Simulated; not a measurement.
Entries from a set of simulations; values are calculated unless marked as measured.

## Photoemission of C(111) with F on 50 % of the top atoms and H on the rest

The cell holds 32 atoms: 2 F, 6 H and 24 C. Cell: a = 5.044 Å, b = 5.044 Å, c = 21.024 Å, α = 90.0°, β = 90.0°, γ = 60.0°. It derives from C. How the cell was made: terminated face; group: F; share of top atoms: 0.5; rest: H; oxygen in back bonds: 0; lower face: H.; then relaxed. Regions: ad, 4 atoms (2 F and 2 H); L1, 4 atoms (4 C); L2, 4 atoms (4 C); L3, 4 atoms (4 C); mid, 4 atoms (4 C); rest, 12 atoms (8 C and 4 H). Vacuum lies along c.

* method: DFT, PBE, plane-wave PAW, default files, scalar-relativistic
* program: unnamed code
* settings of one run: cutoff 420 eV, 6×6×1 k-mesh, Fermi-Dirac occupations, smearing width 0.02 eV, photon energies (21.2, 100, 1486.7, 5414.7, 8047.8) eV, gaussian fwhm 0.6 eV, lorentzian fwhm at zero 0.05 eV, sample temperature 300 K, light unpolarised, analyser angle 90 deg from the beam (unpolarised) or the polarisation (linear), emission gaussian fwhm 0.2 eV, emission angle 75 deg from the normal, DOS method Gaussian, spectral half width 0.05 eV, supercell matrix ([2, 0, 0], [0, 2, 0], [0, 0, 1]), paw, dipole on, PAW set soft 2
* cost: 3 runs, 8.2 min in all on 4 threads of Arm Neoverse V1, shared host (the runs of this entry)
* notes: The program’s warnings: xc potential rough in thin density. The affinity uses the Kohn–Sham gap, which is too small, so the true affinity is lower and the true ionisation potential usually higher.
* ionisation potential: 6.20 eV (upper face; lower face 3.61 eV)
* electron affinity (Kohn–Sham): 3.38 eV (slab's lowest empty level against the upper vacuum)
* C core shifts among the listed atoms, from the last listed one: -0.19 to +0.95 eV

The valence top of C(111) with F on 50 % of the top atoms and H on the rest lies 6.20 eV (upper face; lower face 3.61 eV) below the vacuum and the lowest empty level 3.38 eV below the vacuum of the upper face. That empty level sits on the lower face (86 % of its weight), so it is a surface level and no edge of the bulk's conduction band; it lies 0.80 eV below the vacuum of that face.

[Hosts, paths, dates, database ids (printed as entryN), source tags and the programs' standing remarks are cut or masked in the printed files.]

[Maps of the electrostatic potential energy from the program leave out the sawtooth potential of an applied field or a dipole correction, so their vacuum need not be flat; work functions include it.]
